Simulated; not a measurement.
**The 3-layer 1T-SnS2 (AA) between two gates**

Aim: screening and gap of the neutral 3-layer 1T-SnS2 (AA) between oppositely charged gates.

Program: an electronic-structure code. Level of theory: plane-wave DFT, PBE-D3(BJ), built-in PAW. Results are calculated unless marked as measured.

This is a report of a sequence of runs, with most program output left out.

### 1. The starting structure

The cell holds 9 atoms: 6 S and 3 Sn. Its edges and angles: a = 3.700 Å, b = 3.700 Å, c = 53.846 Å, α = 90.0°, β = 90.0°, γ = 120.0°. Regions: layer 1: 1T-SnS2, 3 atoms (2 S and 1 Sn); layer 2: 1T-SnS2, 3 atoms (2 S and 1 Sn); layer 3: 1T-SnS2, 3 atoms (2 S and 1 Sn). Vacuum lies along c.

As a file:

```cif
data_structure
_symmetry_space_group_name_H-M 'P 1'
_symmetry_Int_Tables_number 1
_cell_length_a 3.7000
_cell_length_b 3.7000
_cell_length_c 53.8455
_cell_angle_alpha 90.000
_cell_angle_beta 90.000
_cell_angle_gamma 120.000
_cell_volume 638.39
loop_
_atom_site_label
_atom_site_type_symbol
_atom_site_fract_x
_atom_site_fract_y
_atom_site_fract_z
_atom_site_occupancy
S1 S 0.66667 0.33333 0.39372 1
Sn2 Sn 0.00000 0.00000 0.41057 1
S3 S 0.33333 0.66667 0.42743 1
S4 S 0.66667 0.33333 0.48314 1
Sn5 Sn 0.00000 0.00000 0.50000 1
S6 S 0.33333 0.66667 0.51686 1
S7 S 0.66667 0.33333 0.57257 1
Sn8 Sn 0.00000 0.00000 0.58943 1
S9 S 0.33333 0.66667 0.60628 1
```

### 2. Relaxation

The starting cell is a guess, so the in-plane lattice and the atoms are relaxed first, with the slab cut off from its images along the normal.

Contents of input.yaml:

```yaml
crystal:
  lattice:
    - [3.7, 0.0, 0.0]
    - [-1.85, 3.204293994, 0.0]
    - [0.0, 0.0, 53.84550053]
  atoms:
    - { symbol: S, position: [0.6666666667, 0.3333333333, 0.3937190627] }
    - { symbol: Sn, position: [0.0, 0.0, 0.4105743879] }
    - { symbol: S, position: [0.3333333333, 0.6666666667, 0.4274297131] }
    - { symbol: S, position: [0.6666666667, 0.3333333333, 0.4831446748] }
    - { symbol: Sn, position: [0.0, 0.0, 0.5] }
    - { symbol: S, position: [0.3333333333, 0.6666666667, 0.5168553252] }
    - { symbol: S, position: [0.6666666667, 0.3333333333, 0.5725702869] }
    - { symbol: Sn, position: [0.0, 0.0, 0.5894256121] }
    - { symbol: S, position: [0.3333333333, 0.6666666667, 0.6062809373] }
  periodic: [true, true, false]
kpoints:
  mp_grid: { grid: [12, 12, 1] }
hamiltonian:
  xc: pbe
  dispersion: d3bj
scf:
  occupations: { method: fermi_dirac, width: 0.05 }
  convergence: { dr2_threshold: 1.0e-09 }
relax:
  f_tol: 0.004
  max_steps: 90
  cell: {}
output:
  write_potential: true
  write_density: true
  volumetric_format: npy
```

Command:

```console
$ dft run input.yaml --threads 4 --pin off --max-ram 6144MiB --backend cpu --events-out ev --progress --plain --runs-dir out
```

Elapsed: 2.1 min, on 4 threads of Intel Xeon Platinum 8375C at 2.90GHz (Ice Lake), shared host; peak memory 1.5 GiB.

The steps of the relaxation:

```tsv
step	energy less that of the first step (eV)	largest force component (eV/Å)	volume (Å³)
1	0.0000	6.1187	638.39
2	-6.9159	3.3150	667.05
3	-9.4283	1.5540	664.17
4	-10.0180	0.3522	654.98
5	-10.2063	0.2128	650.48
6	-10.3374	0.1222	643.25
7	-10.4290	0.0814	635.59
8	-10.4791	0.0329	629.16
9	-10.4935	0.0138	626.62
10	-10.4932	0.0615	629.64
11	-10.4948	0.0018	627.90
12	-10.4949	0.0004	627.75
13*	-10.4940	0.0005	627.75
14	-10.4941	0.0016	627.35
15*	-10.4940	0.0016	627.35
```

Relaxation steps marked * repeat the geometry before them on a plane-wave basis chosen anew for their cell, so energy and pressure can jump there.

The run keeps the 12 symmetry operations that it works with, so distortions that break them were not tested.

```tsv
cell as run	before	after	change
a (Å)	3.700	3.668	-0.9 %
b (Å)	3.700	3.668	-0.9 %
```

The atoms that moved most (Å, along periodic axes as changes of fractional coordinates times the final cell, across vacuum about the mean position):

```tsv
atom	dx	dy	dz	length
S9	0.000	0.000	1.574	1.574
S1	0.000	0.000	-1.574	1.574
Sn8	0.000	0.000	0.999	0.999
Sn2	0.000	0.000	-0.999	0.999
S6	0.000	0.000	0.572	0.572
S4	0.000	0.000	-0.572	0.572
S7	0.000	0.000	0.427	0.427
S3	0.000	0.000	-0.427	0.427
```

The lattice constant a goes from 3.700 to 3.668 Å.

### 3. Gated layer, displacement field 0, start network

The slab is cut off from its images along the normal. Two sheets of opposite charge stand for the gates, so the stack stays neutral in a displacement field; barriers ahead of the sheets keep electrons from leaking to them. The uncharged case sets the zero.

The cell differs from the one that the last finished run ended in (c 53.846 → 55.994 Å).

Contents of input.yaml:

```yaml
crystal:
  lattice:
    - [3.667885222, 0.0, 0.0]
    - [-1.833942611, 3.1764817804, 0.0]
    - [0.0, 0.0, 55.9940122614]
  atoms:
    - { symbol: S, position: [0.6666666667, 0.3333333333, 0.369682385] }
    - { symbol: Sn, position: [0.0, 0.0, 0.3961574368] }
    - { symbol: S, position: [0.3333333333, 0.6666666667, 0.4225893655] }
    - { symbol: S, position: [0.6666666667, 0.3333333333, 0.473582824] }
    - { symbol: Sn, position: [0.0, 0.0, 0.5] }
    - { symbol: S, position: [0.3333333333, 0.6666666667, 0.526417176] }
    - { symbol: S, position: [0.6666666667, 0.3333333333, 0.5774106345] }
    - { symbol: Sn, position: [0.0, 0.0, 0.6038425632] }
    - { symbol: S, position: [0.3333333333, 0.6666666667, 0.630317615] }
  periodic: [true, true, false]
  symmetry: { detect: true }
kpoints:
  mp_grid: { grid: [24, 24, 1] }
  band_path:
    path: [[0, 0, 0], [0.5, 0, 0], [0.33333333, 0.33333333, 0], [0, 0, 0]]
    npoints: 16
hamiltonian:
  xc: pbe
  dispersion: d3bj
scf:
  occupations: { method: fermi_dirac, width: 0.02585 }
  convergence: { dr2_threshold: 1.0e-10 }
output:
  forces: true
  eigenvalues: true
  dos: { projected: true, e_range: [-3, 3], de: 0.01 }
  write_potential: true
  write_density: true
  volumetric_format: npy
  elf: true
external_charges:
  - { charge: 0, barrier: 10, axis: 3, height: 37.794, sigma: 0.25 }
  - { charge: 0, barrier: 10, axis: 3, height: 18.2, sigma: 0.25 }
```

Elapsed: 46 s, on 4 threads; peak memory 2.1 GiB.

Numbers from this step:

| Property | Result |
| --- | --- |
| gap on the k-mesh | 1.462 eV |
| gap along the path | 1.458 eV |
| smallest direct gap along the path | 1.713 eV |
| gap, the smaller of path and mesh | 1.458 eV |
| potential beyond the upper barrier and gate, less the barrier, from the Fermi level | 5.744 eV |

Running mean over a fixed 2.5 Å (it still follows the layers) of the planar mean; beyond a gate it holds the 10 eV model barrier. The electron's electrostatic potential energy less the Fermi level by z:

```tsv
z (Å)	electron's electrostatic potential energy less the Fermi level (eV)
4	15.7
6	15.7
8	15.7
10	15.7
12	15.7
14	15.7
16	15.7
18	11.5
20	0.407
22	-4.24
24	-1.22
26	-0.552
28	-4.28
30	-0.529
32	-1.24
34	-4.24
36	0.434
38	11.5
40	15.7
42	15.7
44	15.7
46	15.7
48	15.7
50	15.7
52	15.7
```

The density of states has structure finer than the step of the table below, so its rows give means over 0.2 eV, whole bins alone (the curve runs from -3 to 2.71 eV). Peaks (eV: height): -2.92: 16.6, -1.60: 13.0, -1.50: 13.5, -1.42: 19.8, -1.20: 18.8, -1.05: 23.8, -1.00: 21.0.

Table of density of states by energy, zero at the Fermi level of the run, which the smearing sets inside the gap; means over each step:

energy (eV), density of states (states/eV a cell) and a bar:
```
     -2.8        5.8 ############
     -2.6        6.2 ############
     -2.4        4.4 #########
     -2.2        4.9 ##########
     -2.0        5.5 ###########
     -1.8        8.1 ################
     -1.6        9.0 ##################
     -1.4       11.8 ########################
     -1.2       12.6 #########################
     -1.0       14.9 ##############################
     -0.8        4.5 #########
     -0.6        0.0 
     -0.4        0.0 
     -0.2        0.0 
      0.0        0.0 
      0.2        0.0 
      0.4        0.0 
      0.6        0.0 
      0.8        1.2 ##
      1.0        2.3 #####
      1.2        2.8 ######
      1.4        4.6 #########
      1.6        4.5 #########
      1.8        5.6 ###########
      2.0        6.0 ############
      2.2        2.7 ######
      2.4        0.0
```

Projected DOS per atom over height of the atomic layer and energy from the Fermi level. Layers: S Sn S S Sn S S Sn S from below.

Values in states/eV, 22 rows by 9 columns, each cell a mean:
```
0.00 0.00 0.00 0.00 0.00 0.00 0.00 0.00 0.00
0.08 0.13 0.10 0.16 0.23 0.16 0.10 0.13 0.08
0.51 0.70 0.51 0.49 0.65 0.49 0.51 0.70 0.51
0.58 0.75 0.57 0.43 0.59 0.43 0.57 0.75 0.58
0.45 0.58 0.44 0.53 0.68 0.53 0.44 0.58 0.45
0.29 0.39 0.29 0.32 0.42 0.32 0.29 0.39 0.29
0.21 0.28 0.21 0.21 0.28 0.21 0.21 0.28 0.21
0.09 0.11 0.08 0.07 0.09 0.07 0.08 0.11 0.09
0.00 0.00 0.00 0.00 0.00 0.00 0.00 0.00 0.00
0.00 0.00 0.00 0.00 0.00 0.00 0.00 0.00 0.00
0.00 0.00 0.00 0.00 0.00 0.00 0.00 0.00 0.00
0.00 0.00 0.00 0.00 0.00 0.00 0.00 0.00 0.00
0.00 0.00 0.00 0.00 0.00 0.00 0.00 0.00 0.00
0.55 0.02 0.67 0.97 0.01 0.97 0.67 0.02 0.55
2.40 0.07 2.55 2.75 0.06 2.75 2.55 0.07 2.40
2.20 0.10 2.22 1.31 0.15 1.31 2.22 0.10 2.20
1.58 0.15 1.47 1.30 0.18 1.30 1.47 0.15 1.58
1.34 0.17 0.93 1.17 0.17 1.17 0.93 0.17 1.34
0.79 0.17 0.63 0.89 0.16 0.89 0.63 0.17 0.79
0.63 0.20 0.56 0.68 0.20 0.68 0.56 0.20 0.63
0.81 0.33 0.71 0.86 0.36 0.86 0.71 0.33 0.81
0.99 0.47 0.99 0.80 0.42 0.80 0.99 0.47 0.99
```
Columns: height of the atomic layer (Å) from 20.7 to 35.3 (not evenly spaced); rows upwards: energy from the Fermi level (eV) from -2.98 to 2.67.

Electronic bands along the path, in eV, zero at the Fermi level of the run, which the smearing sets inside the gap:

```tsv
point	band 36	band 37	band 38	band 39	band 40	band 41	band 42	band 43
Γ	-0.97	-0.94	-0.92	-0.92	1.30	1.75	2.19	2.95
halfway	-1.07	-0.94	-0.90	-0.85	1.48	1.73	1.94	3.98
M	-1.34	-1.30	-1.14	-1.01	0.72	0.73	0.92	3.79
halfway	-1.55	-1.43	-1.21	-1.07	1.38	1.48	1.58	4.61
K	-1.52	-1.52	-1.12	-1.12	1.38	1.77	2.17	4.81
halfway	-1.59	-1.34	-0.97	-0.82	1.98	2.01	2.01	4.63
Γ	-0.97	-0.94	-0.92	-0.92	1.30	1.75	2.19	2.95
```

Force by atom:

```tsv
atom	x (eV/Å)	y (eV/Å)	z (eV/Å)	size
S1	0.0000	0.0000	0.0872	0.0872
Sn2	0.0000	0.0000	0.0141	0.0141
S3	0.0000	0.0000	-0.0012	0.0012
S4	0.0000	0.0000	0.0018	0.0018
Sn5	0.0000	0.0000	0.0000	0.0000
S6	0.0000	0.0000	-0.0018	0.0018
S7	0.0000	0.0000	0.0012	0.0012
Sn8	0.0000	0.0000	-0.0141	0.0141
S9	0.0000	0.0000	-0.0872	0.0872
```

ELF in the ca plane at fractional y = 0.000, with atoms of Sn within 0.2 Å of it. It is the smooth field of the valence electrons, not physical close to the nuclei.

Values, 6 rows by 16 columns, each cell a mean:
```
0.00 0.00 0.00 0.00 0.00 0.00 0.04 0.19 0.14 0.18 0.15 0.02 0.05 0.22 0.10 0.21
0.00 0.00 0.00 0.00 0.00 0.05 0.32 0.49 0.27 0.32 0.47 0.12 0.29 0.46 0.25 0.37
0.00 0.00 0.00 0.00 0.00 0.16 0.63 0.71 0.30 0.41 0.72 0.24 0.52 0.67 0.23 0.51
0.00 0.00 0.00 0.00 0.00 0.13 0.57 0.68 0.30 0.40 0.69 0.22 0.48 0.64 0.24 0.49
0.00 0.00 0.00 0.00 0.00 0.03 0.19 0.36 0.24 0.27 0.34 0.07 0.18 0.35 0.23 0.31
0.00 0.00 0.00 0.00 0.00 0.00 0.02 0.17 0.10 0.15 0.12 0.01 0.03 0.20 0.05 0.19
```
Columns run along c (16.0 Å, from fractional 0.24 to 0.53 of the cell), rows up along a (3.7 Å). Atoms in or near the plane, at fractional coordinates: Sn at (0.40, 0.00), Sn at (0.50, 0.00).

Electrostatic potential energy in the ca plane at fractional y = 0.000, with atoms of Sn within 0.2 Å of it. With pseudopotentials it is smooth inside the atoms' cores, unlike the true potential.

Ten even steps from '0' (-23 eV) to '9' (10 eV), each cell a mean:
```
99999999999998766666520897025666666652089702
99999999999998766666540020145666666654002014
99999999999998766666553112455666666655311245
99999999999998766665555445555566666555544555
99999999999998766655455555554566665545555555
99999999999998766665455555554566666545555555
99999999999998766665554333455566666555433345
99999999999998766666542000245666666654200024
99999999999998766666530473035666666653047303
99999999999998766666511998025666666651199802
```
Columns run along c (16.0 Å, from fractional 0.24 to 0.53 of the cell; values clipped at the 3rd and 97th percentile), rows up along a (3.7 Å). Atoms in or near the plane, at fractional coordinates: Sn at (0.40, 0.00), Sn at (0.50, 0.00).

Valence density in the ca plane at fractional y = 0.000, with atoms of Sn within 0.2 Å of it. It is the smooth field of the valence electrons, not physical close to the nuclei.

Ten steps, logarithmic in the rise over the least value, from '0' (0 e/Å³) to '9' (14 e/Å³), each cell a mean:
```
00000000000000000000125898521000000012589852
00000000000000000001123565321000000112356532
00000000000000000011122332221100001112233222
00000000000000000012222111222210001222211122
00000000000000000012222111222210011222211122
00000000000000000012222111222210001222211122
00000000000000000011222222222110001122222222
00000000000000000001123444221100000112344422
00000000000000000000124787421000000012478742
00000000000000000000126998521000000012599852
```
Columns run along c (16.0 Å, from fractional 0.24 to 0.53 of the cell), rows up along a (3.7 Å). Atoms in or near the plane, at fractional coordinates: Sn at (0.40, 0.00), Sn at (0.50, 0.00).

The gap, the smaller of path and mesh, is 1.458 eV.

### 4. Gated layer, displacement field 1.81 V/nm

Edit input.yaml of step 3 so:

```diff
@@ -31,3 +31,2 @@
   eigenvalues: true
-  dos: { projected: true, e_range: [-3, 3], de: 0.01 }
   write_potential: true
@@ -35,5 +34,6 @@
   volumetric_format: npy
-  elf: true
 external_charges:
   - { charge: 0, barrier: 10, axis: 3, height: 37.794, sigma: 0.25 }
+  - { charge: -0.011651, axis: 3, height: 39.294, sigma: 0.33 }
   - { charge: 0, barrier: 10, axis: 3, height: 18.2, sigma: 0.25 }
+  - { charge: 0.011651, axis: 3, height: 16.7, sigma: 0.33 }
```

Wall time 92 s (4 threads); peak memory 1.9 GiB.

This step gave:

```
gap on the k-mesh                                                                   : 1.299 eV
gap along the path                                                                  : 1.297 eV
smallest direct gap along the path                                                  : 1.524 eV
gap, the smaller of path and mesh                                                   : 1.297 eV
potential beyond the upper barrier and gate, less the barrier, from the Fermi level : 6.501 eV
```

The electronic bands at the labelled points (eV, zero at the Fermi level of the run, which the smearing sets inside the gap):

```tsv
point	band 36	band 37	band 38	band 39	band 40	band 41	band 42	band 43
Γ	-0.96	-0.90	-0.77	-0.77	1.30	1.79	2.24	2.85
halfway	-1.12	-0.94	-0.85	-0.73	1.46	1.75	2.02	3.94
M	-1.33	-1.20	-1.12	-0.90	0.62	0.82	1.01	3.74
halfway	-1.53	-1.40	-1.17	-1.00	1.32	1.51	1.69	4.61
K	-1.50	-1.49	-1.08	-1.05	1.38	1.80	2.22	4.79
halfway	-1.56	-1.29	-0.96	-0.75	1.88	2.01	2.19	4.58
Γ	-0.96	-0.90	-0.77	-0.77	1.30	1.79	2.24	2.85
```

Force by atom:

```tsv
atom	x (eV/Å)	y (eV/Å)	z (eV/Å)	size
S1	0.000	0.000	0.059	0.059
Sn2	0.000	0.000	0.073	0.073
S3	0.000	0.000	-0.027	0.027
S4	0.000	0.000	-0.025	0.025
Sn5	0.000	0.000	0.052	0.052
S6	0.000	0.000	-0.027	0.027
S7	0.000	0.000	-0.027	0.027
Sn8	0.000	0.000	0.045	0.045
S9	0.000	0.000	-0.114	0.114
```

The gap, the smaller of path and mesh, is 1.297 eV.

### 5. Gated layer, displacement field -1.81 V/nm

Edit input.yaml of step 4 so:

```diff
@@ -36,4 +36,4 @@
   - { charge: 0, barrier: 10, axis: 3, height: 37.794, sigma: 0.25 }
-  - { charge: -0.011651, axis: 3, height: 39.294, sigma: 0.33 }
+  - { charge: 0.011651, axis: 3, height: 39.294, sigma: 0.33 }
   - { charge: 0, barrier: 10, axis: 3, height: 18.2, sigma: 0.25 }
-  - { charge: 0.011651, axis: 3, height: 16.7, sigma: 0.33 }
+  - { charge: -0.011651, axis: 3, height: 16.7, sigma: 0.33 }
```

Elapsed: 93 s, on 4 threads; peak memory 1.9 GiB; 6.1 min of CPU time.

The gap, the smaller of path and mesh, is 1.297 eV.

### 6. Gated layer, displacement field 3.62 V/nm

Edit input.yaml of step 5 so:

```diff
@@ -36,4 +36,4 @@
   - { charge: 0, barrier: 10, axis: 3, height: 37.794, sigma: 0.25 }
-  - { charge: 0.011651, axis: 3, height: 39.294, sigma: 0.33 }
+  - { charge: -0.023302, axis: 3, height: 39.294, sigma: 0.33 }
   - { charge: 0, barrier: 10, axis: 3, height: 18.2, sigma: 0.25 }
-  - { charge: -0.011651, axis: 3, height: 16.7, sigma: 0.33 }
+  - { charge: 0.023302, axis: 3, height: 16.7, sigma: 0.33 }
```

Wall time 97 s (4 threads); peak memory 1.9 GiB; 6.4 min of CPU time.

The electronic bands at the labelled points (eV, zero at the Fermi level of the run, which the smearing sets inside the gap):

```tsv
point	band 36	band 37	band 38	band 39	band 40	band 41	band 42	band 43
Γ	-0.94	-0.85	-0.61	-0.61	1.23	1.80	2.31	2.71
halfway	-1.25	-0.94	-0.77	-0.58	1.36	1.75	2.14	3.82
M	-1.44	-1.13	-1.06	-0.76	0.48	0.85	1.14	3.61
halfway	-1.54	-1.38	-1.09	-0.89	1.18	1.52	1.84	4.52
K	-1.51	-1.48	-1.01	-0.94	1.31	1.80	2.31	4.71
halfway	-1.53	-1.24	-0.96	-0.64	1.73	2.01	2.36	4.45
Γ	-0.94	-0.85	-0.61	-0.61	1.23	1.80	2.31	2.71
```

The gap, the smaller of path and mesh, is 1.004 eV.

### 7. Gated layer, displacement field -3.62 V/nm

Edit input.yaml of step 6 so:

```diff
@@ -31,2 +31,3 @@
   eigenvalues: true
+  dos: { projected: true, e_range: [-3, 3], de: 0.01 }
   write_potential: true
@@ -34,6 +35,7 @@
   volumetric_format: npy
+  elf: true
 external_charges:
   - { charge: 0, barrier: 10, axis: 3, height: 37.794, sigma: 0.25 }
-  - { charge: -0.023302, axis: 3, height: 39.294, sigma: 0.33 }
+  - { charge: 0.023302, axis: 3, height: 39.294, sigma: 0.33 }
   - { charge: 0, barrier: 10, axis: 3, height: 18.2, sigma: 0.25 }
-  - { charge: 0.023302, axis: 3, height: 16.7, sigma: 0.33 }
+  - { charge: -0.023302, axis: 3, height: 16.7, sigma: 0.33 }
```

It took 96 s on 4 threads; peak memory 2.3 GiB; 6.3 min of CPU time.

The density of states has structure finer than the step of the table below, so its rows give means over 0.2 eV, whole bins alone (the curve runs from -3 to 2.47 eV). Peaks (eV: height): -2.44: 12.3, -1.42: 13.9, -1.38: 15.3, -1.08: 15.1, -1.02: 13.5, -0.97: 12.9, -0.88: 14.0.

Table of density of states by energy, zero at the Fermi level of the run, which the smearing sets inside the gap; means over each step:

```tsv
energy (eV)	density of states (states/eV a cell)
-2.8	6.15
-2.6	5.36
-2.4	6.28
-2.2	5.68
-2.0	5.47
-1.8	9.20
-1.6	7.93
-1.4	11.3
-1.2	7.77
-1.0	10.9
-0.8	9.10
-0.6	4.30
-0.4	0
-0.2	0
0.0	0
0.2	0
0.4	0.0196
0.6	0.763
0.8	1.00
1.0	1.83
1.2	2.89
1.4	4.68
1.6	4.07
1.8	5.49
2.0	3.17
2.2	3.86
```

The gap, the smaller of path and mesh, is 1.004 eV.

### 8. Gated layer, displacement field 5.43 V/nm

Edit input.yaml of step 7 so:

```diff
@@ -38,4 +38,4 @@
   - { charge: 0, barrier: 10, axis: 3, height: 37.794, sigma: 0.25 }
-  - { charge: 0.023302, axis: 3, height: 39.294, sigma: 0.33 }
+  - { charge: -0.034953, axis: 3, height: 39.294, sigma: 0.33 }
   - { charge: 0, barrier: 10, axis: 3, height: 18.2, sigma: 0.25 }
-  - { charge: -0.023302, axis: 3, height: 16.7, sigma: 0.33 }
+  - { charge: 0.034953, axis: 3, height: 16.7, sigma: 0.33 }
```

Elapsed: 93 s, on 4 threads; peak memory 2.3 GiB.

The gap, the smaller of path and mesh, is 0.710 eV.

(Part 1 of 2 ends here.)

[Logs are printed without paths, hosts, clocks, repeated set-up lines and the standing remarks that a program may print on its own settings, such as how far it seeks lower states.]

[Hosts, paths, dates, database ids (printed as entryN), source tags and the programs' standing remarks are cut or masked in the printed files.]

[Maps of the electrostatic potential energy from the program leave out the sawtooth potential of an applied field or a dipole correction, so their vacuum need not be flat; planar profiles and work functions include it.]

[The density of states shown here was stored with 400 of the rows of the run's finer table, so its peaks can read low, often by over a quarter, or be missed, and its means over a window can be off by a tenth or more.]
